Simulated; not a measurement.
# Straining Rb2CdSe2O6 (R-3m): density functionals against G0W0

Does the cheap functional get the change of gap under strain right for Rb2CdSe2O6 (R-3m)?

Main program and level: unnamed code; a semilocal functional, HSE06 and G0W0, plane waves, PAW.

This is a report of a sequence of runs, with most program output left out.

## Step 1: The starting structure

Symmetry: R-3m, No. 166, trigonal system. The conventional cell has a = 5.750 Å, b = 5.750 Å, c = 19.669 Å, α = 90.00°, β = 90.00°, γ = 120.00°. Nearest to Rb lie 9 O at 2.97 to 3.12 Å. Nearest to Cd lie 6 O at 2.33 Å. Se has 3 O at 1.69 Å nearest. Nearest to O lie 1 Se at 1.69 Å and 1 Cd at 2.33 Å and 3 Rb at 2.97 to 3.12 Å. Farther neighbours and most contacts between anions are not listed.

Coordinates:

```cif
data_structure
_symmetry_space_group_name_H-M 'P 1'
_symmetry_Int_Tables_number 1
_cell_length_a 7.3488
_cell_length_b 7.3488
_cell_length_c 7.3488
_cell_angle_alpha 46.063
_cell_angle_beta 46.063
_cell_angle_gamma 46.063
_cell_volume 187.74
loop_
_atom_site_label
_atom_site_type_symbol
_atom_site_fract_x
_atom_site_fract_y
_atom_site_fract_z
_atom_site_occupancy
Rb1 Rb 0.80377 0.80377 0.80377 1
Rb2 Rb 0.19623 0.19623 0.19623 1
Cd3 Cd 0.00000 0.00000 0.00000 1
Se4 Se 0.62692 0.62692 0.62692 1
Se5 Se 0.37308 0.37308 0.37308 1
O6 O 0.74441 0.28321 0.74441 1
O7 O 0.74441 0.74441 0.28321 1
O8 O 0.28321 0.74441 0.74441 1
O9 O 0.25559 0.71679 0.25559 1
O10 O 0.71679 0.25559 0.25559 1
O11 O 0.25559 0.25559 0.71679 1
```

The start is a cell from the Crystallography Open Database.

## Step 2: Unstrained: relaxing the ions

A relaxation at this level of theory: leftover forces would pass straight into the levels.

This step: DFT, PBE, plane waves, PAW; PAW set soft_1.

Contents of input.yaml:

```yaml
crystal:
  lattice:
    - [2.87515, 1.6599686265, 6.5561666667]
    - [-2.87515, 1.6599686265, 6.5561666667]
    - [0.0, -3.3199372529, 6.5561666667]
  atoms:
    - { symbol: Rb, position: [0.8037666667, 0.8037666667, 0.8037666667] }
    - { symbol: Rb, position: [0.1962333333, 0.1962333333, 0.1962333333] }
    - { symbol: Cd, position: [0.0, 0.0, 0.0] }
    - { symbol: Se, position: [0.6269166667, 0.6269166667, 0.6269166667] }
    - { symbol: Se, position: [0.3730833333, 0.3730833333, 0.3730833333] }
    - { symbol: O, position: [0.74441, 0.28321, 0.74441] }
    - { symbol: O, position: [0.74441, 0.74441, 0.28321] }
    - { symbol: O, position: [0.28321, 0.74441, 0.74441] }
    - { symbol: O, position: [0.25559, 0.71679, 0.25559] }
    - { symbol: O, position: [0.71679, 0.25559, 0.25559] }
    - { symbol: O, position: [0.25559, 0.25559, 0.71679] }
kpoints:
  mp_grid: { grid: [4, 4, 4] }
hamiltonian:
  xc: pbe
  pseudopotentials: { kind: paw, paw: { folder: soft_1 } }
scf:
  occupations: { method: fermi_dirac, width: 0.02 }
relax:
  f_tol: 0.02
  max_steps: 60
```

On the command line:

```sh
> dft run input.yaml --threads 2 --pin off --max-ram 92160MiB --backend cuda --events-out ev --progress --plain --runs-dir out --devices 1 --max-vram 13GiB
```

It took 8 s on 1 × NVIDIA H100 80GB HBM3 (shared by 6 runs) with 2 threads of AMD EPYC 7R13 (Zen 3), shared host; peak memory 0.99 GiB.

Relaxation path:

```
step  energy less that of the first step (eV)  largest force component (eV/Å)
   1                                   0.0000                          1.3055
   2                                  -0.0714                          0.5760
   3                                  -0.0932                          0.0730
   4                                  -0.0942                          0.0010
```

The run keeps the 12 symmetry operations that it works with, so distortions that break them were not tested.

The atoms that moved most (Å):

```
atom      dx      dy      dz  length
  O9  -0.020   0.012   0.039   0.045
 O10   0.020   0.012   0.039   0.045
  O8  -0.020  -0.012  -0.039   0.045
  O6   0.020  -0.012  -0.039   0.045
 O11   0.000  -0.024   0.039   0.045
  O7   0.000   0.024  -0.039   0.045
 Rb2   0.000   0.000   0.030   0.030
 Rb1   0.000   0.000  -0.030   0.030
```

## Step 3: Unstrained: relaxing the ions

Contents of input.yaml:

```yaml
crystal:
  lattice:
    - [2.87515, 1.6599686265, 6.5561666667]
    - [-2.87515, 1.6599686265, 6.5561666667]
    - [0.0, -3.3199372529, 6.5561666667]
  atoms:
    - { symbol: Rb, position: [0.8022665693, 0.8022665693, 0.8022665693] }
    - { symbol: Rb, position: [0.1977334307, 0.1977334307, 0.1977334307] }
    - { symbol: Cd, position: [0.0, 0.0, 0.0] }
    - { symbol: Se, position: [0.6258540386, 0.6258540386, 0.6258540386] }
    - { symbol: Se, position: [0.3741459614, 0.3741459614, 0.3741459614] }
    - { symbol: O, position: [0.7448088786, 0.27651698, 0.7448088786] }
    - { symbol: O, position: [0.7448088786, 0.7448088786, 0.27651698] }
    - { symbol: O, position: [0.27651698, 0.7448088786, 0.7448088786] }
    - { symbol: O, position: [0.2551911214, 0.72348302, 0.2551911214] }
    - { symbol: O, position: [0.72348302, 0.2551911214, 0.2551911214] }
    - { symbol: O, position: [0.2551911214, 0.2551911214, 0.72348302] }
kpoints:
  mp_grid: { grid: [4, 4, 4] }
hamiltonian:
  xc: pbe
  pseudopotentials: { kind: paw, paw: { folder: soft_1 } }
scf:
  occupations: { method: fermi_dirac, width: 0.02 }
relax:
  f_tol: 0.01
output:
  write_density: true
  write_potential: true
  elf: true
  volumetric_format: npy
```

Run time: 7.1 s. Hardware: 1 × NVIDIA H100 80GB HBM3 (shared by 6 runs) with 2 threads; peak memory 1 GiB.

No atom moved by 0.005 Å in the relaxation.

## Step 4: Unstrained: PBE

Edit input.yaml of step 3 so:

```diff
@@ -18,3 +18,15 @@
 kpoints:
-  mp_grid: { grid: [4, 4, 4] }
+  mp_grid: { grid: [6, 6, 6] }
+  band_path:
+    path:
+      - [0.0, 0.0, 0.0]
+      - [0.5, 0.5, 0.5]
+      - [0.79059589, 0.20940411, 0.5]
+      - [0.5, -0.20940411, 0.20940411]
+      - [0.5, 0.0, 0.0]
+      - [0.35470205, -0.35470205, 0.0]
+      - [0.64529795, 0.0, 0.35470205]
+      - [0.5, 0.0, 0.5]
+      - [0.0, 0.3333333333, -0.3333333333]
+    npoints: 1
 hamiltonian:
@@ -24,8 +36,6 @@
   occupations: { method: fermi_dirac, width: 0.02 }
-relax:
-  f_tol: 0.01
+  n_extra_bands: 7
 output:
-  write_density: true
-  write_potential: true
-  elf: true
-  volumetric_format: npy
+  eigenvalues: true
+  forces: true
+  stress: true
```

Run time: 7.5 s. Hardware: 1 × NVIDIA H100 80GB HBM3 (shared by 6 runs) with 2 threads; peak memory 0.99 GiB.

This step gave:

```yaml
pressure: 2.702 GPa
gap: 3.861 eV
valence_top_at: k = (0.000, 0.333, -0.333)
conduction_bottom_at: Γ
least_direct_gap: 4.027 eV
```

The gap is indirect, with the least direct gap 0.17 eV higher.

## Step 5: Unstrained: G0W0

Now the one-shot GW correction: screening in the RPA, then the self-energy of the levels asked for. This step takes PAW set soft_1 files.

This step: G0W0 on PBE, plane waves, PAW; PAW set soft_1.

input.yaml, the sections that differ from step 4:

```yaml
kpoints:
  mp_grid: { grid: [4, 4, 4] }
scf:
  occupations: { method: fixed }
gw:
  n_empty_bands: 706
  ecut_chi: 140
  qp_bands: [v3, c3]
  qp_kpoints: band_edges
  screening: { model: contour_deformation }
# crystal, hamiltonian: as in step 4
# output: removed
```

The job ended after 57 s (1 × NVIDIA H100 80GB HBM3 (shared by 6 runs) with 2 threads; peak memory 3 GiB).

Numbers from this step:

- bands summed: 759
- RPA ε∞ on this mesh (eigenvalues): 2.659, 3.320, 3.320
- plane waves in the screening matrix: 685
- q-points in the mesh: 64
- G0W0 gap on the mesh: 5.789 eV
- k of the valence top: 0.25, -0.5, -0.25
- k of the conduction bottom: 0, 0, 0
- starting gap on the mesh: 3.882 eV
- Z at the valence top: 0.7639
- Z at the conduction bottom: 0.8314
- least direct G0W0 gap on the computed points: 5.880 eV

The gap on the mesh goes from 3.88 eV to 5.79 eV, a correction of +1.91 eV. Between the two edge states, bare exchange in place of the xc potential would open the gap by 9.42 eV, and correlation takes back 7.52 eV. The start differs from the 3.86 eV found before because this mesh misses an edge.

## Step 6: Unstrained: HSE06

The screened hybrid is the usual rung above semilocal functionals: a quarter of exact exchange, cut off beyond a few ångström.

This step: DFT, HSE06, plane waves, PAW; PAW set soft_1.

Edit input.yaml of step 5 so:

```diff
@@ -19,4 +19,16 @@
   mp_grid: { grid: [4, 4, 4] }
+  band_path:
+    path:
+      - [0.0, 0.0, 0.0]
+      - [0.5, 0.5, 0.5]
+      - [0.79059589, 0.20940411, 0.5]
+      - [0.5, -0.20940411, 0.20940411]
+      - [0.5, 0.0, 0.0]
+      - [0.35470205, -0.35470205, 0.0]
+      - [0.64529795, 0.0, 0.35470205]
+      - [0.5, 0.0, 0.5]
+      - [0.0, 0.3333333333, -0.3333333333]
+    npoints: 1
 hamiltonian:
-  xc: pbe
+  xc: hse06
   pseudopotentials: { kind: paw, paw: { folder: soft_1 } }
@@ -24,7 +36,4 @@
   occupations: { method: fixed }
-gw:
-  n_empty_bands: 706
-  ecut_chi: 140
-  qp_bands: [v3, c3]
-  qp_kpoints: band_edges
-  screening: { model: contour_deformation }
+  n_extra_bands: 7
+output:
+  eigenvalues: true
```

Wall time 79 s (1 × NVIDIA H100 80GB HBM3 (shared by 6 runs) with 2 threads); peak memory 1.9 GiB.

Numbers from this step:

```yaml
gap: 5.445 eV
valence_top_at: S_0
conduction_bottom_at: Γ
least_direct_gap: 5.663 eV
```

The gap stands +1.58 eV against PBE.

## Step 7: Hydrostatic +2.0 %: relaxing the ions

This step: DFT, PBE, plane waves, PAW; PAW set soft_1.

The cell differs from the one that the last finished run ended in (a 7.349 → 7.496 Å, b 7.349 → 7.496 Å, c 7.349 → 7.496 Å).

Contents of input.yaml:

```yaml
crystal:
  lattice:
    - [2.932653, 1.693167999, 6.68729]
    - [-2.932653, 1.693167999, 6.68729]
    - [0.0, -3.386335998, 6.68729]
  atoms:
    - { symbol: Rb, position: [0.8022665693, 0.8022665693, 0.8022665693] }
    - { symbol: Rb, position: [0.1977334307, 0.1977334307, 0.1977334307] }
    - { symbol: Cd, position: [0.0, 0.0, 0.0] }
    - { symbol: Se, position: [0.6258540386, 0.6258540386, 0.6258540386] }
    - { symbol: Se, position: [0.3741459614, 0.3741459614, 0.3741459614] }
    - { symbol: O, position: [0.7448088786, 0.27651698, 0.7448088786] }
    - { symbol: O, position: [0.7448088786, 0.7448088786, 0.27651698] }
    - { symbol: O, position: [0.27651698, 0.7448088786, 0.7448088786] }
    - { symbol: O, position: [0.2551911214, 0.72348302, 0.2551911214] }
    - { symbol: O, position: [0.72348302, 0.2551911214, 0.2551911214] }
    - { symbol: O, position: [0.2551911214, 0.2551911214, 0.72348302] }
kpoints:
  mp_grid: { grid: [4, 4, 4] }
hamiltonian:
  xc: pbe
  pseudopotentials: { kind: paw, paw: { folder: soft_1 } }
scf:
  occupations: { method: fermi_dirac, width: 0.02 }
relax:
  f_tol: 0.01
```

It took 12 s on 1 × NVIDIA H100 80GB HBM3 (shared by 6 runs) with 2 threads; peak memory 1 GiB.

Relaxation path:

```csv
step,energy less that of the first step (eV),largest force component (eV/Å)
1,0.0000,1.0778
2,-0.0552,0.3726
3,-0.0711,0.0604
4,-0.0718,0.0063
5,-0.0718,0.0062
```

Forces are held to the 12 operations that the run works with; a distortion that breaks them can't arise in this run.

The atoms that moved most (Å):

```
atom      dx      dy      dz  length
 O10  -0.017  -0.010  -0.039   0.044
  O9   0.017  -0.010  -0.039   0.044
 O11   0.000   0.019  -0.039   0.044
  O8   0.017   0.010   0.039   0.044
  O6  -0.017   0.010   0.039   0.044
  O7   0.000  -0.019   0.039   0.044
 Se4   0.000   0.000   0.018   0.018
 Se5   0.000   0.000  -0.018   0.018
```

## Step 8: Hydrostatic +2.0 %: PBE

Contents of input.yaml:

```yaml
crystal:
  lattice:
    - [2.932653, 1.693167999, 6.68729]
    - [-2.932653, 1.693167999, 6.68729]
    - [0.0, -3.386335998, 6.68729]
  atoms:
    - { symbol: Rb, position: [0.8023267606, 0.8023267606, 0.8023267606] }
    - { symbol: Rb, position: [0.1976732394, 0.1976732394, 0.1976732394] }
    - { symbol: Cd, position: [0.0, 0.0, 0.0] }
    - { symbol: Se, position: [0.6267462353, 0.6267462353, 0.6267462353] }
    - { symbol: Se, position: [0.3732537647, 0.3732537647, 0.3732537647] }
    - { symbol: O, position: [0.7448619633, 0.2822914532, 0.7448619633] }
    - { symbol: O, position: [0.7448619633, 0.7448619633, 0.2822914532] }
    - { symbol: O, position: [0.2822914532, 0.7448619633, 0.7448619633] }
    - { symbol: O, position: [0.2551380367, 0.7177085468, 0.2551380367] }
    - { symbol: O, position: [0.7177085468, 0.2551380367, 0.2551380367] }
    - { symbol: O, position: [0.2551380367, 0.2551380367, 0.7177085468] }
kpoints:
  mp_grid: { grid: [6, 6, 6] }
  band_path:
    path:
      - [0.0, 0.0, 0.0]
      - [0.5, 0.5, 0.5]
      - [0.79059589, 0.20940411, 0.5]
      - [0.5, -0.20940411, 0.20940411]
      - [0.5, 0.0, 0.0]
      - [0.35470205, -0.35470205, 0.0]
      - [0.64529795, 0.0, 0.35470205]
      - [0.5, 0.0, 0.5]
      - [0.0, 0.3333333333, -0.3333333333]
    npoints: 1
hamiltonian:
  xc: pbe
  pseudopotentials: { kind: paw, paw: { folder: soft_1 } }
scf:
  occupations: { method: fermi_dirac, width: 0.02 }
  n_extra_bands: 7
output:
  eigenvalues: true
  forces: true
  stress: true
```

Wall time 10 s (1 × NVIDIA H100 80GB HBM3 (shared by 6 runs) with 2 threads); peak memory 1 GiB; 12 s of CPU time.

Numbers from this step:

* pressure: -0.1293 GPa
* gap: 3.498 eV
* valence top at: k = (0.000, 0.333, -0.333)
* conduction bottom at: Γ
* least direct gap: 3.668 eV

The gap is indirect, with the least direct gap 0.17 eV higher.

## Step 9: Hydrostatic +2.0 %: G0W0

This step: G0W0 on PBE, plane waves, PAW; PAW set soft_1.

input.yaml, the sections that differ from step 8:

```yaml
kpoints:
  mp_grid: { grid: [4, 4, 4] }
scf:
  occupations: { method: fixed }
gw:
  n_empty_bands: 706
  ecut_chi: 140
  qp_bands: [v3, c3]
  qp_kpoints: band_edges
  screening: { model: contour_deformation }
# crystal, hamiltonian: as in step 8
# output: removed
```

Wall time 63 s (1 × NVIDIA H100 80GB HBM3 (shared by 6 runs) with 2 threads); peak memory 3.1 GiB.

Numbers from this step:

| Property | Result |
| --- | --- |
| bands summed | 759 |
| RPA ε∞ on this mesh (eigenvalues) | 2.570, 3.256, 3.256 |
| plane waves in the screening matrix | 775 |
| G0W0 gap on the mesh | 5.421 eV |
| k of the valence top | 0.25, -0.5, -0.25 |
| k of the conduction bottom | 0, 0, 0 |
| starting gap on the mesh | 3.519 eV |
| least direct G0W0 gap on the computed points | 5.510 eV |

The gap on the mesh goes from 3.52 eV to 5.42 eV, a correction of +1.90 eV. Between the two edge states, bare exchange in place of the xc potential would open the gap by 9.29 eV, and correlation takes back 7.38 eV. The start differs from the 3.50 eV found before because this mesh misses an edge.

## Step 10: Hydrostatic +2.0 %: HSE06

This step: DFT, HSE06, plane waves, PAW; PAW set soft_1.

Edit input.yaml of step 9 so:

```diff
@@ -19,4 +19,16 @@
   mp_grid: { grid: [4, 4, 4] }
+  band_path:
+    path:
+      - [0.0, 0.0, 0.0]
+      - [0.5, 0.5, 0.5]
+      - [0.79059589, 0.20940411, 0.5]
+      - [0.5, -0.20940411, 0.20940411]
+      - [0.5, 0.0, 0.0]
+      - [0.35470205, -0.35470205, 0.0]
+      - [0.64529795, 0.0, 0.35470205]
+      - [0.5, 0.0, 0.5]
+      - [0.0, 0.3333333333, -0.3333333333]
+    npoints: 1
 hamiltonian:
-  xc: pbe
+  xc: hse06
   pseudopotentials: { kind: paw, paw: { folder: soft_1 } }
@@ -24,7 +36,4 @@
   occupations: { method: fixed }
-gw:
-  n_empty_bands: 706
-  ecut_chi: 140
-  qp_bands: [v3, c3]
-  qp_kpoints: band_edges
-  screening: { model: contour_deformation }
+  n_extra_bands: 7
+output:
+  eigenvalues: true
```

Elapsed: 76 s, on 1 × NVIDIA H100 80GB HBM3 (shared by 6 runs) with 2 threads; peak memory 1.9 GiB.

Numbers from this step:

| Property | Result |
| --- | --- |
| gap | 5.051 eV |
| valence top at | k = (0.000, 0.333, -0.333) |
| conduction bottom at | Γ |
| least direct gap | 5.372 eV |

The gap stands +1.55 eV against PBE.

## Step 11: Hydrostatic -3.0 %: relaxing the ions

This step: DFT, PBE, plane waves, PAW; PAW set soft_1.

The cell differs from the one that the last finished run ended in (a 7.496 → 7.128 Å, b 7.496 → 7.128 Å, c 7.496 → 7.128 Å).

Contents of input.yaml:

```yaml
crystal:
  lattice:
    - [2.7888955, 1.6101695677, 6.3594816667]
    - [-2.7888955, 1.6101695677, 6.3594816667]
    - [0.0, -3.2203391353, 6.3594816667]
  atoms:
    - { symbol: Rb, position: [0.8022665693, 0.8022665693, 0.8022665693] }
    - { symbol: Rb, position: [0.1977334307, 0.1977334307, 0.1977334307] }
    - { symbol: Cd, position: [0.0, 0.0, 0.0] }
    - { symbol: Se, position: [0.6258540386, 0.6258540386, 0.6258540386] }
    - { symbol: Se, position: [0.3741459614, 0.3741459614, 0.3741459614] }
    - { symbol: O, position: [0.7448088786, 0.27651698, 0.7448088786] }
    - { symbol: O, position: [0.7448088786, 0.7448088786, 0.27651698] }
    - { symbol: O, position: [0.27651698, 0.7448088786, 0.7448088786] }
    - { symbol: O, position: [0.2551911214, 0.72348302, 0.2551911214] }
    - { symbol: O, position: [0.72348302, 0.2551911214, 0.2551911214] }
    - { symbol: O, position: [0.2551911214, 0.2551911214, 0.72348302] }
kpoints:
  mp_grid: { grid: [4, 4, 4] }
hamiltonian:
  xc: pbe
  pseudopotentials: { kind: paw, paw: { folder: soft_1 } }
scf:
  occupations: { method: fermi_dirac, width: 0.02 }
relax:
  f_tol: 0.01
```

Wall time 15 s (1 × NVIDIA H100 80GB HBM3 (shared by 6 runs) with 2 threads); peak memory 0.98 GiB; 18 s of CPU time.

Step by step:

| step | energy less that of the first step (eV) | largest force component (eV/Å) |
| --- | --- | --- |
| 1 | 0.0000 | 2.0169 |
| 2 | -0.1491 | 0.8957 |
| 3 | -0.1824 | 0.1236 |
| 4 | -0.1860 | 0.1016 |
| 5 | -0.1872 | 0.0131 |
| 6 | -0.1872 | 0.0010 |

The run keeps the 12 symmetry operations that it works with, so distortions that break them were not tested.

The atoms that moved most (Å):

```
atom      dx      dy      dz  length
 O10   0.022   0.013   0.055   0.061
  O9  -0.022   0.013   0.055   0.061
 O11   0.000  -0.026   0.055   0.061
  O8  -0.022  -0.013  -0.055   0.061
  O6   0.022  -0.013  -0.055   0.061
  O7   0.000   0.026  -0.055   0.061
 Se5   0.000   0.000   0.021   0.021
 Se4   0.000   0.000  -0.021   0.021
```

The relaxed structure:

```cif
data_structure
_symmetry_space_group_name_H-M 'P 1'
_symmetry_Int_Tables_number 1
_cell_length_a 7.1284
_cell_length_b 7.1284
_cell_length_c 7.1284
_cell_angle_alpha 46.063
_cell_angle_beta 46.063
_cell_angle_gamma 46.063
_cell_volume 171.35
loop_
_atom_site_label
_atom_site_type_symbol
_atom_site_fract_x
_atom_site_fract_y
_atom_site_fract_z
_atom_site_occupancy
Rb1 Rb 0.80129 0.80129 0.80129 1
Rb2 Rb 0.19871 0.19871 0.19871 1
Cd3 Cd 0.00000 0.00000 0.00000 1
Se4 Se 0.62475 0.62475 0.62475 1
Se5 Se 0.37525 0.37525 0.37525 1
O6 O 0.74460 0.26832 0.74460 1
O7 O 0.74460 0.74460 0.26832 1
O8 O 0.26832 0.74460 0.74460 1
O9 O 0.25540 0.73168 0.25540 1
O10 O 0.73168 0.25540 0.25540 1
O11 O 0.25540 0.25540 0.73168 1
```

(Continued in part 2 of 3.)

[Paths, hosts, dates, memory and timing lines, banners, echoed tables and standing remarks are left out of the program output.]

[Logs are printed without paths, hosts, clocks, repeated set-up lines and the standing remarks that a program may print on its own settings, such as how far it seeks lower states.]

[Runs of the session that timed out or met a known fault of the program may be left out.]

[Cells called generated may have been cut or substituted from an entry of the Crystallography Open Database or the Materials Project.]

[Hosts, paths, dates, database ids (printed as entryN), source tags and the programs' standing remarks are cut or masked in the printed files.]
